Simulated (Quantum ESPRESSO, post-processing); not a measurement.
# CaF2 (fluorite type): gap and tunnelling decay against the lattice constant, part 4 of 4

Wanted: energy, gap and decay constants of CaF2 (fluorite type) over a range of lattice constants.

Quantum ESPRESSO 7.5; plane-wave DFT, PBE, GBRV ultrasoft pseudopotentials.

So far. Step 6 (Self-consistent run, a = 5.335 Å): The run needed 11 iterations to bring the estimated error under 1e-09 Ry.

### 14. Ground state, a = 5.665 Å

a6.scf.in

```
&control
  prefix = 'a6.scf'
  outdir = './out'
  pseudo_dir = './pseudo'
  calculation = 'scf'
  tprnfor = .true.
/
&system
  ibrav = 0
  nat = 6
  ntyp = 2
  ecutwfc = 40
  ecutrho = 200
  occupations = 'fixed'
  nbnd = 28
/
&electrons
  conv_thr = 1e-09
  mixing_beta = 0.6
  electron_maxstep = 120
/
ATOMIC_SPECIES
  Ca  40.0780  ca_pbe_v1.uspp.F.UPF
  F   18.9984  f_pbe_v1.4.uspp.F.UPF
CELL_PARAMETERS angstrom
  4.00575991542179 0.00000000000000 0.00000000000000
  0.00000000000000 4.00575991542179 0.00000000000000
  0.00000000000000 0.00000000000000 5.66500000000000
ATOMIC_POSITIONS crystal
  Ca  0.000000000000 0.000000000000 0.000000000000
  F   0.500000000000 0.000000000000 0.250000000000
  F   0.000000000000 0.500000000000 0.250000000000
  Ca  0.500000000000 0.500000000000 0.500000000000
  F   0.500000000000 0.000000000000 0.750000000000
  F   0.000000000000 0.500000000000 0.750000000000
K_POINTS automatic
  6 6 6 0 0 0
```

The run is started by

```sh
> OMP_NUM_THREADS=1 mpirun -n 4 pw.x -nk 4 -in a6.scf.in > a6.scf.out
```

The log of the run:

```text
[banner, memory and clock lines left out]
Program PWSCF v.7.5 starts
[...]
Message from routine setup:
[...]
number of electrons       =        48.00
     number of Kohn-Sham states=           28
     kinetic-energy cutoff     =      40.0000  Ry
     charge density cutoff     =     200.0000  Ry
[...]
number of k points=    40
[...]
Dense  grid:    29221 G-vectors     FFT dimensions: (  36,  36,  50)
[...]
Starting wfcs are   36 randomized atomic wfcs
[...]
estimated scf accuracy    <       0.73143546 Ry
[...]
estimated scf accuracy    <       0.41781544 Ry
[...]
estimated scf accuracy    <       0.00673847 Ry
[...]
estimated scf accuracy    <       0.00419622 Ry
[...]
estimated scf accuracy    <       0.00032001 Ry
[...]
estimated scf accuracy    <       0.00000491 Ry
[...]
estimated scf accuracy    <       0.00000293 Ry
[...]
estimated scf accuracy    <       0.00000029 Ry
[...]
estimated scf accuracy    <       0.00000003 Ry
[...]
estimated scf accuracy    <          2.1E-09 Ry
[...]
highest occupied, lowest unoccupied level (ev):     2.3747    9.0397
!    total energy              =    -345.40897115 Ry
     estimated scf accuracy    <          2.1E-10 Ry
[...]
one-electron contribution =    -150.10114952 Ry
     hartree contribution      =      97.70764714 Ry
     xc contribution           =     -61.51541568 Ry
     ewald contribution        =    -231.50005309 Ry
     convergence has been achieved in  11 iterations
[...]
Total force =     0.000000     Total SCF correction =     0.000001
[...]
```

It took 13 s on 4 MPI ranks of Arm Neoverse V1, shared host; peak memory 0.37 GiB.

Read from the output:

| Quantity | Value |
| --- | --- |
| free energy | -4699.5285 eV |
| valence top, on the run's zero | 2.375 eV |
| conduction bottom, on the run's zero | 9.040 eV |
| gap by band count | 6.665 eV |

### 15. Complex band structure, a = 5.665 Å

a6.cbs.in

```
&inputcond
  outdir = './out'
  prefixl = 'a6.scf'
  band_file = 'a6.cbs'
  ikind = 0
  ewind = 4.0
  epsproj = 1e-05
  nz1 = 7
  energy0 = 9.45
  denergy = -0.15
/
3
  0.00000000 0.00000000 1.00000000
  0.50000000 0.00000000 1.00000000
  0.50000000 0.50000000 1.00000000
71
```

The run is started by

```sh
> OMP_NUM_THREADS=1 mpirun -n 4 pwcond.x -in a6.cbs.in > a6.cbs.out
```

The log of the run:

```text
[banner, memory and clock lines left out]
Program PWCOND v.7.5 starts
[citation notice left out]

[...]
./out/a6.scf.save/

     IMPORTANT: XC functional enforced from input :
     Exchange-correlation= PBE
                           (   1   4   3   4   0   0   0)
     Any further DFT definition will be discarded
     Please, verify this is what you really want

     Check: negative core charge=   -0.000001
     Reading collected, re-writing distributed wavefunctions

===== INPUT FILE containing the left lead =====

     GEOMETRY:

[...]
Right moving states:
   k1(2pi/a)   k2(2pi/a)   E-Ef (eV)
  -0.4859460  -0.0000000  -0.9000000
  -0.4859460  -0.0000000  -0.9000000
 Left moving states:
   k1(2pi/a)   k2(2pi/a)   E-Ef (eV)
   0.4859460  -0.0000000  -0.9000000
   0.4859460  -0.0000000  -0.9000000

---  E-Ef =   -1.0500000  k =    0.5000000   0.5000000
---  ie =         71  ik =          3
 Nchannels of the left tip =            2
 Right moving states:
   k1(2pi/a)   k2(2pi/a)   E-Ef (eV)
   0.4320300  -0.0000000  -1.0500000
   0.4320300  -0.0000000  -1.0500000
 Left moving states:
   k1(2pi/a)   k2(2pi/a)   E-Ef (eV)
  -0.4320300  -0.0000000  -1.0500000
  -0.4320300  -0.0000000  -1.0500000

[...]
```

The job ended after 4.5 min (4 MPI ranks; peak memory 0.32 GiB; 18 min of CPU time).

This step gave:

| Property | Result |
| --- | --- |
| peak of the smallest κ at the zone centre | 0.51 Å⁻¹ |
| peak of the smallest κ at (1/2, 0) | 0.7 Å⁻¹ |
| peak of the smallest κ at (1/2, 1/2) | 0.858 Å⁻¹ |

### 16. SCF with pw.x, a = 5.747 Å

a7.scf.in, as its differences from the input of step 14:

```diff
@@ -1,3 +1,3 @@
 &control
-  prefix = 'a6.scf'
+  prefix = 'a7.scf'
   outdir = './out'
@@ -25,5 +25,5 @@
 CELL_PARAMETERS angstrom
-  4.00575991542179 0.00000000000000 0.00000000000000
-  0.00000000000000 4.00575991542179 0.00000000000000
-  0.00000000000000 0.00000000000000 5.66500000000000
+  4.06374267147909 0.00000000000000 0.00000000000000
+  0.00000000000000 4.06374267147909 0.00000000000000
+  0.00000000000000 0.00000000000000 5.74700000000000
 ATOMIC_POSITIONS crystal
```

The run is started by

```sh
> OMP_NUM_THREADS=1 mpirun -n 4 pw.x -nk 4 -in a7.scf.in > a7.scf.out
```

The log of the run:

```text
[banner, memory and clock lines left out]
Program PWSCF v.7.5 starts
[...]
Message from routine setup:
[...]
number of electrons       =        48.00
     number of Kohn-Sham states=           28
     kinetic-energy cutoff     =      40.0000  Ry
     charge density cutoff     =     200.0000  Ry
[...]
number of k points=    40
[...]
Dense  grid:    30685 G-vectors     FFT dimensions: (  36,  36,  50)
[...]
Starting wfcs are   36 randomized atomic wfcs
[...]
estimated scf accuracy    <       0.75335690 Ry
[...]
estimated scf accuracy    <       0.45507487 Ry
[...]
estimated scf accuracy    <       0.00694715 Ry
[...]
estimated scf accuracy    <       0.00458368 Ry
[...]
estimated scf accuracy    <       0.00099221 Ry
[...]
estimated scf accuracy    <       0.00001688 Ry
[...]
estimated scf accuracy    <       0.00000716 Ry
[...]
estimated scf accuracy    <       0.00000093 Ry
[...]
estimated scf accuracy    <       0.00000052 Ry
[...]
estimated scf accuracy    <       0.00000011 Ry
[...]
estimated scf accuracy    <          2.4E-09 Ry
[...]
estimated scf accuracy    <          2.7E-09 Ry
[...]
highest occupied, lowest unoccupied level (ev):     2.0172    8.4508
!    total energy              =    -345.39714596 Ry
     estimated scf accuracy    <          4.4E-10 Ry
[...]
one-electron contribution =    -155.34638601 Ry
     hartree contribution      =      99.58494063 Ry
     xc contribution           =     -61.43876293 Ry
     ewald contribution        =    -228.19693766 Ry
     convergence has been achieved in  13 iterations
[...]
Total force =     0.000000     Total SCF correction =     0.000000
[...]
```

Run time: 15 s. Hardware: 4 MPI ranks; peak memory 0.37 GiB.

Read from the output:

```
free energy                          : -4699.3676 eV
valence top, on the run's zero       : 2.017 eV
conduction bottom, on the run's zero : 8.451 eV
gap by band count                    : 6.434 eV
```

### 17. Complex bands with pwcond.x, a = 5.747 Å

a7.cbs.in, as its differences from the input of step 15:

```diff
@@ -2,4 +2,4 @@
   outdir = './out'
-  prefixl = 'a6.scf'
-  band_file = 'a6.cbs'
+  prefixl = 'a7.scf'
+  band_file = 'a7.cbs'
   ikind = 0
```

The run is started by

```sh
> OMP_NUM_THREADS=1 mpirun -n 4 pwcond.x -in a7.cbs.in > a7.cbs.out
```

The log of the run:

```text
[banner, memory and clock lines left out]
Program PWCOND v.7.5 starts
[citation notice left out]

[...]
./out/a7.scf.save/

     IMPORTANT: XC functional enforced from input :
     Exchange-correlation= PBE
                           (   1   4   3   4   0   0   0)
     Any further DFT definition will be discarded
     Please, verify this is what you really want

     Check: negative core charge=   -0.000001
     Reading collected, re-writing distributed wavefunctions

===== INPUT FILE containing the left lead =====

     GEOMETRY:

[...]
Right moving states:
   k1(2pi/a)   k2(2pi/a)   E-Ef (eV)
   0.4900253   0.0000000  -0.9000000
   0.4900253   0.0000000  -0.9000000
 Left moving states:
   k1(2pi/a)   k2(2pi/a)   E-Ef (eV)
  -0.4900253   0.0000000  -0.9000000
  -0.4900253   0.0000000  -0.9000000

---  E-Ef =   -1.0500000  k =    0.5000000   0.5000000
---  ie =         71  ik =          3
 Nchannels of the left tip =            2
 Right moving states:
   k1(2pi/a)   k2(2pi/a)   E-Ef (eV)
   0.4033029   0.0000000  -1.0500000
   0.4033029   0.0000000  -1.0500000
 Left moving states:
   k1(2pi/a)   k2(2pi/a)   E-Ef (eV)
  -0.4033029  -0.0000000  -1.0500000
  -0.4033029  -0.0000000  -1.0500000

[...]
```

It took 3.8 min on 4 MPI ranks; peak memory 0.28 GiB; 15 min of CPU time.

Read from the output:

- peak of the smallest κ at the zone centre: 0.505 Å⁻¹
- energy of the peak at the zone centre: 3 eV
- peak of the smallest κ at (1/2, 0): 0.695 Å⁻¹
- peak of the smallest κ at (1/2, 1/2): 0.853 Å⁻¹

### 18. SCF with pw.x, a = 5.83 Å

a8.scf.in, as its differences from the input of step 16:

```diff
@@ -1,3 +1,3 @@
 &control
-  prefix = 'a7.scf'
+  prefix = 'a8.scf'
   outdir = './out'
@@ -25,5 +25,5 @@
 CELL_PARAMETERS angstrom
-  4.06374267147909 0.00000000000000 0.00000000000000
-  0.00000000000000 4.06374267147909 0.00000000000000
-  0.00000000000000 0.00000000000000 5.74700000000000
+  4.12243253431757 0.00000000000000 0.00000000000000
+  0.00000000000000 4.12243253431757 0.00000000000000
+  0.00000000000000 0.00000000000000 5.83000000000000
 ATOMIC_POSITIONS crystal
```

The run is started by

```sh
> OMP_NUM_THREADS=1 mpirun -n 4 pw.x -nk 4 -in a8.scf.in > a8.scf.out
```

The log of the run:

```text
[banner, memory and clock lines left out]
Program PWSCF v.7.5 starts
[...]
Message from routine setup:
[...]
number of electrons       =        48.00
     number of Kohn-Sham states=           28
     kinetic-energy cutoff     =      40.0000  Ry
     charge density cutoff     =     200.0000  Ry
[...]
number of k points=    40
[...]
Dense  grid:    32029 G-vectors     FFT dimensions: (  36,  36,  50)
[...]
Starting wfcs are   36 randomized atomic wfcs
[...]
estimated scf accuracy    <       0.77793399 Ry
[...]
estimated scf accuracy    <       0.49565658 Ry
[...]
estimated scf accuracy    <       0.00719890 Ry
[...]
estimated scf accuracy    <       0.00501936 Ry
[...]
estimated scf accuracy    <       0.00147439 Ry
[...]
estimated scf accuracy    <       0.00006763 Ry
[...]
estimated scf accuracy    <       0.00001807 Ry
[...]
estimated scf accuracy    <       0.00000106 Ry
[...]
estimated scf accuracy    <       0.00000031 Ry
[...]
estimated scf accuracy    <          2.1E-09 Ry
[...]
estimated scf accuracy    <          2.5E-09 Ry
[...]
highest occupied, lowest unoccupied level (ev):     1.6789    7.8895
!    total energy              =    -345.38132503 Ry
     estimated scf accuracy    <          1.8E-10 Ry
[...]
one-electron contribution =    -160.52963968 Ry
     hartree contribution      =     101.46355846 Ry
     xc contribution           =     -61.36707902 Ry
     ewald contribution        =    -224.94816479 Ry
     convergence has been achieved in  12 iterations
[...]
Total force =     0.000000     Total SCF correction =     0.000000
[...]
```

Run time: 15 s. Hardware: 4 MPI ranks; peak memory 0.37 GiB.

This step gave:

* free energy: -4699.1523 eV
* valence top, on the run's zero: 1.679 eV
* conduction bottom, on the run's zero: 7.890 eV
* gap by band count: 6.211 eV

### 19. Complex band structure, a = 5.83 Å

a8.cbs.in, as its differences from the input of step 17:

```diff
@@ -2,4 +2,4 @@
   outdir = './out'
-  prefixl = 'a7.scf'
-  band_file = 'a7.cbs'
+  prefixl = 'a8.scf'
+  band_file = 'a8.cbs'
   ikind = 0
```

The run is started by

```sh
> OMP_NUM_THREADS=1 mpirun -n 4 pwcond.x -in a8.cbs.in > a8.cbs.out
```

The log of the run:

```text
[banner, memory and clock lines left out]
Program PWCOND v.7.5 starts
[citation notice left out]

[...]
./out/a8.scf.save/

     IMPORTANT: XC functional enforced from input :
     Exchange-correlation= PBE
                           (   1   4   3   4   0   0   0)
     Any further DFT definition will be discarded
     Please, verify this is what you really want

     Check: negative core charge=   -0.000001
     Reading collected, re-writing distributed wavefunctions

===== INPUT FILE containing the left lead =====

     GEOMETRY:

[...]
Right moving states:
   k1(2pi/a)   k2(2pi/a)   E-Ef (eV)
   0.4643795  -0.0000000  -0.9000000
   0.4643795  -0.0000000  -0.9000000
 Left moving states:
   k1(2pi/a)   k2(2pi/a)   E-Ef (eV)
  -0.4643795  -0.0000000  -0.9000000
  -0.4643795  -0.0000000  -0.9000000

---  E-Ef =   -1.0500000  k =    0.5000000   0.5000000
---  ie =         71  ik =          3
 Nchannels of the left tip =            2
 Right moving states:
   k1(2pi/a)   k2(2pi/a)   E-Ef (eV)
   0.3716275   0.0000000  -1.0500000
   0.3716275   0.0000000  -1.0500000
 Left moving states:
   k1(2pi/a)   k2(2pi/a)   E-Ef (eV)
  -0.3716275  -0.0000000  -1.0500000
  -0.3716275  -0.0000000  -1.0500000

[...]
```

Elapsed: 3.9 min, on 4 MPI ranks; peak memory 0.28 GiB.

Numbers from this step:

* peak of the smallest κ at the zone centre: 0.5 Å⁻¹
* energy of the peak at the zone centre: 2.7 eV
* peak of the smallest κ at (1/2, 0): 0.69 Å⁻¹
* peak of the smallest κ at (1/2, 1/2): 0.848 Å⁻¹

K across = (0, 0) in the cell's reciprocal vectors; values within 0.0025 1/Å of each other count once, columns are sorted by size at each energy, a dash where no further value was kept. Im kz of the slowest decaying states against energy, zero at the highest filled level of the SCF mesh:

| energy (eV) | decay 1 (Å⁻¹) | decay 2 (Å⁻¹) | decay 3 (Å⁻¹) |
| --- | --- | --- | --- |
| -1.05 | 0.513 | 0.848 | 1.32 |
| -0.75 | 0.569 | 0.805 | 1.30 |
| -0.30 | 0.294 | 0.53 | 1.28 |
| 0.00 | 0.199 | 0.643 | 1.26 |
| 0.45 | 0.316 | 0.327 | 0.862 |
| 0.75 | 0.378 | 0.393 | 0.94 |
| 1.05 | 0.416 | 0.448 | 0.998 |
| 1.50 | 0.456 | 0.508 | 1.06 |
| 1.80 | 0.474 | 0.539 | 1.09 |
| 2.25 | 0.492 | 0.574 | 1.10 |
| 2.55 | 0.498 | 0.591 | 1.08 |
| 3.00 | 0.499 | 0.611 | 1.05 |
| 3.30 | 0.495 | 0.621 | 1.03 |
| 3.60 | 0.487 | 0.627 | 1.01 |
| 4.05 | 0.466 | 0.633 | 0.972 |
| 4.35 | 0.446 | 0.633 | 0.94 |
| 4.80 | 0.405 | 0.629 | 0.888 |
| 5.10 | 0.368 | 0.623 | 0.85 |
| 5.40 | 0.322 | 0.614 | 0.808 |
| 5.85 | 0.222 | 0.596 | 0.738 |
| 6.15 | 0.092 | 0.579 | 0.684 |
| 6.60 | 0.547 | 0.585 | 0.789 |
| 6.90 | 0.498 | 0.518 | 0.761 |
| 7.35 | 0.283 | 0.46 | 0.712 |
| 7.65 | 0.407 | 0.671 | 0.677 |
| 7.95 | 0.106 | 0.332 | 0.531 |
| 8.40 | 0.071 | 0.343 | 1.08 |
| 8.70 | 0.479 | 1.03 | 1.55 |
| 9.15 | 0.301 | 0.553 | 0.919 |
| 9.45 | 0.48 | 0.581 | 0.624 |

### 20. The series side by side

Energy, gap and decay by lattice constant:

| a (Å) | energy over the lowest (eV a cell) | gap on the mesh (eV) | slowest κ at mid-gap (1/Å) | at k across | peak of κ at the zone centre (1/Å) |
| --- | --- | --- | --- | --- | --- |
| 5.170 | 0.866 | 8.33 | 0.542 | the zone centre | 0.542 |
| 5.252 | 0.472 | 8.02 | 0.536 | the zone centre | 0.537 |
| 5.335 | 0.205 | 7.72 | 0.531 | the zone centre | 0.531 |
| 5.417 | 0.054 | 7.44 | 0.525 | the zone centre | 0.525 |
| 5.500 | 0.000 | 7.17 | 0.519 | the zone centre | 0.520 |
| 5.582 | 0.030 | 6.91 | 0.514 | the zone centre | 0.515 |
| 5.665 | 0.131 | 6.66 | 0.509 | the zone centre | 0.510 |
| 5.747 | 0.292 | 6.43 | 0.503 | the zone centre | 0.505 |
| 5.830 | 0.507 | 6.21 | 0.498 | the zone centre | 0.500 |

### 21. The arithmetic

Through 10 Å of barrier T ∝ exp(−2κd) is exp(−20 × 0.542) = 2e-05 at a = 5.170 Å and exp(−20 × 0.498) = 4.7e-05 at 5.830 Å, interfaces aside.

### 22. What came out

| Property | Result |
| --- | --- |
| lattice constant of least energy | 5.510 Å |
| at a = 5.170 Å: gap, slowest decay at mid-gap | 8.33 eV, 0.542 1/Å |
| at a = 5.252 Å: gap, slowest decay at mid-gap | 8.02 eV, 0.536 1/Å |
| at a = 5.335 Å: gap, slowest decay at mid-gap | 7.72 eV, 0.531 1/Å |
| at a = 5.417 Å: gap, slowest decay at mid-gap | 7.44 eV, 0.525 1/Å |
| at a = 5.500 Å: gap, slowest decay at mid-gap | 7.17 eV, 0.519 1/Å |
| at a = 5.582 Å: gap, slowest decay at mid-gap | 6.91 eV, 0.514 1/Å |
| at a = 5.665 Å: gap, slowest decay at mid-gap | 6.66 eV, 0.509 1/Å |
| at a = 5.747 Å: gap, slowest decay at mid-gap | 6.43 eV, 0.503 1/Å |
| at a = 5.830 Å: gap, slowest decay at mid-gap | 6.21 eV, 0.498 1/Å |

In words: At a = 5.500 Å, the point nearest the energy minimum, the gap is 7.17 eV and the slowest state decays with κ = 0.519 1/Å at mid-gap (PBE, GBRV ultrasoft). A third-order Birch-Murnaghan fit puts the least energy at a = 5.510 Å. As the lattice grows from 5.17 to 5.83 Å the gap falls (8.33 to 6.21 eV) and the slowest decay at mid-gap falls (0.542 to 0.498 1/Å). Of the three points across the current, the slowest decay belongs to the zone centre throughout. In a two-band model κ at mid-gap is 0.5123 √(m* E_g/4) with m* in electron masses; the values here ask for m* of 0.54 to 0.61, while κ/E_g runs from 0.065 to 0.080 1/(Å eV). κ at mid-gap is interpolated between grid points. Where the gap is indirect this mass is a fitting number, not a band mass. The strain is hydrostatic. Only three points across the current were solved, and the gap is that of the SCF mesh. A semilocal gap is too small, and so are decay constants deep inside it.

[Logs are printed without paths, hosts, clocks, repeated set-up lines and the standing remarks that a program may print on its own settings, such as how far it seeks lower states.]

[Hosts, paths, dates, database ids (printed as entryN), source tags and the programs' standing remarks are cut or masked in the printed files.]

[Maps of the electrostatic potential energy from the unnamed code leave out the sawtooth potential of an applied field or a dipole correction, so their vacuum need not be flat; planar profiles and work functions include it.]
